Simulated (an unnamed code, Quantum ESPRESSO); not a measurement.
# Mg(0001), 4 layers, one monolayer of Li on fcc sites against a metal electrode, part 5 of 6

Wanted: the capacitance of Mg(0001), 4 layers, one monolayer of Li on fcc sites by the effective screening medium.

Quantum ESPRESSO 7.5; plane-wave DFT, PBE, GBRV ultrasoft pseudopotentials; geometry by the unnamed code with PAW datasets.

So far. Step 8 (SCF with pw.x: charge 0.0535 e): The electrode's potential over the Fermi level goes from 5.477 to 7.595 eV, the far face's from 3.726 to 3.721 eV. Step 8 (SCF with pw.x: charge 0.0535 e): Gauss's law asks for a slope of 180.95 q/A = 1.085 eV/Å in the gap; the run gives 1.084.

## Step 12: SCF with pw.x: between two electrodes with a field of 0.002 Ry/bohr

bc2 puts electrodes at both ends of the cell; esm_efield times the cell length sets the bias between them, and the slab stays neutral.

bc2.in reads:

```
&control
  prefix = 'bc2'
  outdir = './out'
  pseudo_dir = './pseudo'
  calculation = 'scf'
  tprnfor = .true.
/
&system
  ibrav = 0
  nat = 5
  ntyp = 2
  ecutwfc = 40
  ecutrho = 200
  occupations = 'smearing'
  smearing = 'mv'
  degauss = 0.02
  assume_isolated = 'esm'
  esm_bc = 'bc2'
  esm_efield = 0.002
/
&electrons
  conv_thr = 1e-07
  mixing_beta = 0.4
  electron_maxstep = 120
  mixing_mode = 'local-TF'
/
ATOMIC_SPECIES
  Mg  24.3050  mg_pbe_v1.4.uspp.F.UPF
  Li  6.9400  li_pbe_v1.4.uspp.F.UPF
CELL_PARAMETERS angstrom
  3.20999999997226 0.00000000000000 0.00000000000000
  1.60499999998613 2.77994154612402 0.00000000000000
  0.00000000000000 0.00000000000000 25.81956000000000
ATOMIC_POSITIONS crystal
  Mg  0.666666666667 0.666666666667 -0.197718460245
  Mg  -0.000000000000 -0.000000000000 -0.096767088545
  Mg  0.666666666667 0.666666666667 0.003280237871
  Mg  -0.000000000000 -0.000000000000 0.104038256020
  Li  0.333333333333 0.333333333333 0.197718460245
K_POINTS automatic
  12 12 1 0 0 0
```

Started as:

```console
OMP_NUM_THREADS=1 mpirun -n 4 pw.x -nk 4 -in bc2.in > bc2.out
```

The log of the run:

```text
[banner, memory and clock lines left out]
Program PWSCF v.7.5 starts
[citation notice left out]

[...]
Message from routine setup:
[...]
bravais-lattice index     =            0
     lattice parameter (alat)  =       6.0660  a.u.
     unit-cell volume          =    1554.8415 (a.u.)^3
     number of atoms/cell      =            5
     number of atomic types    =            2
     number of electrons       =        43.00
     number of Kohn-Sham states=           26
     kinetic-energy cutoff     =      40.0000  Ry
     charge density cutoff     =     200.0000  Ry
     scf convergence threshold =      1.0E-07
     mixing beta               =       0.4000
     number of iterations used =            8  local-TF  mixing
     Exchange-correlation=  SLA  PW   PBX  PBC
                           (   1   4   3   4   0   0   0)

     Effective Screening Medium Method
     Boundary Conditions: Metal-Slab-Metal
     total charge in unit cell        =   0.0000
     field strength                   =   0.0020 Ry/a.u.
     grid points for fit at edges     =        4

[...]
PseudoPot. # 1 for Mg read from file:
     ./pseudo/mg_pbe_v1.4.uspp.F.UPF
     Pseudo is Ultrasoft, Zval = 10.0
     Generated by new atomic code, or converted to UPF format
     Using radial grid of  821 points,  7 beta functions with:
                l(1) =   0
                l(2) =   0
                l(3) =   0
                l(4) =   1
                l(5) =   1
                l(6) =   2
                l(7) =   2
     Q(r) pseudized with  8 coefficients,  rinner =    1.200   1.200   1.200
                                                       1.200   1.200

     PseudoPot. # 2 for Li read from file:
     ./pseudo/li_pbe_v1.4.uspp.F.UPF
     Pseudo is Ultrasoft, Zval =  3.0
     Generated by new atomic code, or converted to UPF format
     Using radial grid of  751 points,  5 beta functions with:
                l(1) =   0
                l(2) =   0
                l(3) =   0
                l(4) =   1
                l(5) =   1
     Q(r) pseudized with 10 coefficients,  rinner =    1.150   1.150   1.150

     atomic species   valence    mass     pseudopotential
     Mg               10.00    24.30500     Mg( 1.00)
     Li                3.00     6.94000     Li( 1.00)

      6 Sym. Ops. (no inversion) found

[...]
number of k points=    19  Marzari-Vanderbilt smearing, width (Ry)=  0.0200
[...]
Dense  grid:    74445 G-vectors     FFT dimensions: (  27,  27, 225)

     Smooth grid:    53081 G-vectors     FFT dimensions: (  25,  25, 200)

     Initial potential from superposition of free atoms

     starting charge      41.3483, renormalised to      43.0000

     negative rho (up, down):  5.462E-04 0.000E+00
     Starting wfcs are   25 randomized atomic wfcs +    1 random wfcs

     Self-consistent Calculation

     iteration #  1     ecut=    40.00 Ry     beta= 0.40
     Davidson diagonalization with overlap
     c_bands:  2 eigenvalues not converged
     c_bands:  3 eigenvalues not converged
     c_bands:  3 eigenvalues not converged
     c_bands:  3 eigenvalues not converged
     c_bands:  4 eigenvalues not converged
     ethr =  1.00E-02,  avg # of iterations = 20.0

     negative rho (up, down):  4.620E-02 0.000E+00

     total energy              =    -519.54605491 Ry
     estimated scf accuracy    <     116.21838313 Ry

     iteration #  2     ecut=    40.00 Ry     beta= 0.40
[...]
negative rho (up, down):  2.389E-01 0.000E+00

[...]
total energy              =    -510.59730766 Ry
     estimated scf accuracy    <      88.74535799 Ry

     iteration #  3     ecut=    40.00 Ry     beta= 0.40
[...]
c_bands:  1 eigenvalues not converged
     c_bands:  1 eigenvalues not converged
[...]
negative rho (up, down):  1.117E-01 0.000E+00

[...]
total energy              =    -515.13006859 Ry
     estimated scf accuracy    <      13.65256026 Ry

     iteration #  4     ecut=    40.00 Ry     beta= 0.40
[...]
negative rho (up, down):  1.159E-01 0.000E+00

[...]
total energy              =    -514.78265667 Ry
     estimated scf accuracy    <      13.06788329 Ry

     iteration #  5     ecut=    40.00 Ry     beta= 0.40
[...]
negative rho (up, down):  1.010E-01 0.000E+00

[...]
total energy              =    -513.36359167 Ry
     estimated scf accuracy    <      17.16063523 Ry

     iteration #  6     ecut=    40.00 Ry     beta= 0.40
[...]
c_bands:  1 eigenvalues not converged
     c_bands:  1 eigenvalues not converged
[...]
negative rho (up, down):  7.662E-02 0.000E+00

[...]
total energy              =    -514.74210047 Ry
     estimated scf accuracy    <      31.13666874 Ry

[...]
iteration # 27     ecut=    40.00 Ry     beta= 0.40
[...]
c_bands:  1 eigenvalues not converged
[...]
negative rho (up, down):  6.618E-05 0.000E+00

[...]
total energy              =    -515.72489453 Ry
     estimated scf accuracy    <       0.00000222 Ry

     iteration # 28     ecut=    40.00 Ry     beta= 0.40
[...]
c_bands:  1 eigenvalues not converged
     c_bands:  1 eigenvalues not converged
[...]
negative rho (up, down):  2.096E-05 0.000E+00

[...]
total energy              =    -515.72492972 Ry
     estimated scf accuracy    <       0.00000096 Ry

     iteration # 29     ecut=    40.00 Ry     beta= 0.40
[...]
negative rho (up, down):  2.289E-05 0.000E+00

[...]
total energy              =    -515.72493222 Ry
     estimated scf accuracy    <       0.00000017 Ry

     iteration # 30     ecut=    40.00 Ry     beta= 0.40
[...]
negative rho (up, down):  2.787E-05 0.000E+00

[...]
End of self-consistent calculation

          k = 0.0000 0.0000 0.0000 (  6531 PWs)   bands (ev):

   -79.1625 -78.9485 -78.9221 -78.9081 -49.9237 -45.9528 -45.9080 -45.9080
   -45.7217 -45.7065 -45.7065 -45.6973 -45.6789 -45.6789 -45.6782 -45.6644
   -45.6644  -9.5545  -8.8220  -7.6531  -6.1258  -4.6129  -3.4594  -1.7929
    -0.2268   0.2127

          k = 0.0000 0.0962 0.0000 (  6607 PWs)   bands (ev):

   -79.1624 -78.9484 -78.9220 -78.9080 -49.9232 -45.9526 -45.9094 -45.9083
   -45.7214 -45.7081 -45.7069 -45.6970 -45.6807 -45.6793 -45.6778 -45.6659
   -45.6648  -9.4190  -8.6879  -7.5217  -6.0002  -4.4947  -3.3365  -1.6665
    -0.1044   0.3425

[...]
the Fermi energy is    -2.9542 ev

!    total energy              =    -515.72492378 Ry
     estimated scf accuracy    <       0.00000005 Ry
     smearing contrib. (-TS)   =      -0.00107624 Ry
     internal energy E=F+TS    =    -515.72384754 Ry

     The total energy is F=E-TS. E is the sum of the following terms:
     one-electron contribution =  -12996.63049346 Ry
     hartree contribution      =    6475.27327422 Ry
     xc contribution           =     -70.79907240 Ry
     ewald contribution        =    6076.43244410 Ry

     convergence has been achieved in  30 iterations

     Forces acting on atoms (cartesian axes, Ry/au):

     atom    1 type  1   force =     0.00000000    0.00000000   -0.00023793
     atom    2 type  1   force =     0.00000000    0.00000000    0.00058693
     atom    3 type  1   force =     0.00000000    0.00000000   -0.00006341
     atom    4 type  1   force =     0.00000000    0.00000000   -0.00029702
     atom    5 type  2   force =     0.00000000    0.00000000    0.00012496

     Total force =     0.000713     Total SCF correction =     0.000922
     SCF correction compared to forces is large: reduce conv_thr to get better values

[...]
```

Numbers from this step:

```
Fermi energy                                                   : -2.954 eV
slope of the potential below                                   : -0.09171 eV/Å
vacuum line at the lower end of the cell, over the Fermi level : 4.282 eV
slope of the potential above                                   : -0.09012 eV/Å
vacuum line at the upper end of the cell, over the Fermi level : 2.956 eV
```

Electrostatic potential energy of an electron; zero at the Fermi level. The potential energy, planar mean by z:

z (Å), potential energy, planar mean (eV) and a bar from the least value:
```
    -12.5        4.2 ##############################
    -12.0        4.2 ##############################
    -11.5        4.2 ##############################
    -11.0        4.1 ##############################
    -10.5        4.1 ##############################
    -10.0        4.0 ##############################
     -9.5        4.0 #############################
     -9.0        3.9 #############################
     -8.5        3.9 #############################
     -8.0        3.8 #############################
     -7.5        3.6 #############################
     -7.0        3.2 ############################
     -6.5        2.2 ##########################
     -6.0       -0.5 #####################
     -5.5       -6.6 ########
     -5.0      -10.4 #
     -4.5       -3.1 ###############
     -4.0        0.7 #######################
     -3.5        0.2 ######################
     -3.0       -4.6 ############
     -2.5      -10.8 
     -2.0       -4.7 ############
     -1.5        0.2 ######################
     -1.0        0.6 #######################
     -0.5       -3.4 ###############
      0.0      -10.6 
      0.5       -6.1 #########
      1.0       -0.2 #####################
      1.5        0.9 #######################
      2.0       -2.2 #################
      2.5       -9.8 ##
      3.0       -7.8 ######
      3.5       -1.0 ####################
      4.0        1.3 ########################
      4.5        0.1 ######################
      5.0       -2.3 #################
      5.5       -1.7 ##################
      6.0        0.9 #######################
      6.5        2.3 ##########################
      7.0        3.0 ###########################
      7.5        3.2 ############################
      8.0        3.3 ############################
      8.5        3.3 ############################
      9.0        3.3 ############################
      9.5        3.3 ############################
     10.0        3.2 ############################
     10.5        3.2 ############################
     11.0        3.1 ############################
     11.5        3.1 ############################
     12.0        3.0 ############################
     12.5        3.0 ############################
```

The set field of 0.051 V/Å over 25.8 Å is a bias of 1.33 V; the two ends of the cell differ by 1.33 eV. The slope in the vacuum is 0.090 eV/Å in size, more than the set field: the slab carries little of the applied drop, though its own step of 0.29 eV at zero charge takes up part of the bias.

(Continued in part 6 of 6.)

[Logs are printed without paths, hosts, clocks, repeated set-up lines and the standing remarks that a program may print on its own settings, such as how far it seeks lower states.]

[Hosts, paths, dates, database ids (printed as entryN), source tags and the programs' standing remarks are cut or masked in the printed files.]

[Maps of the electrostatic potential energy from the unnamed code leave out the sawtooth potential of an applied field or a dipole correction, so their vacuum need not be flat; planar profiles and work functions include it.]
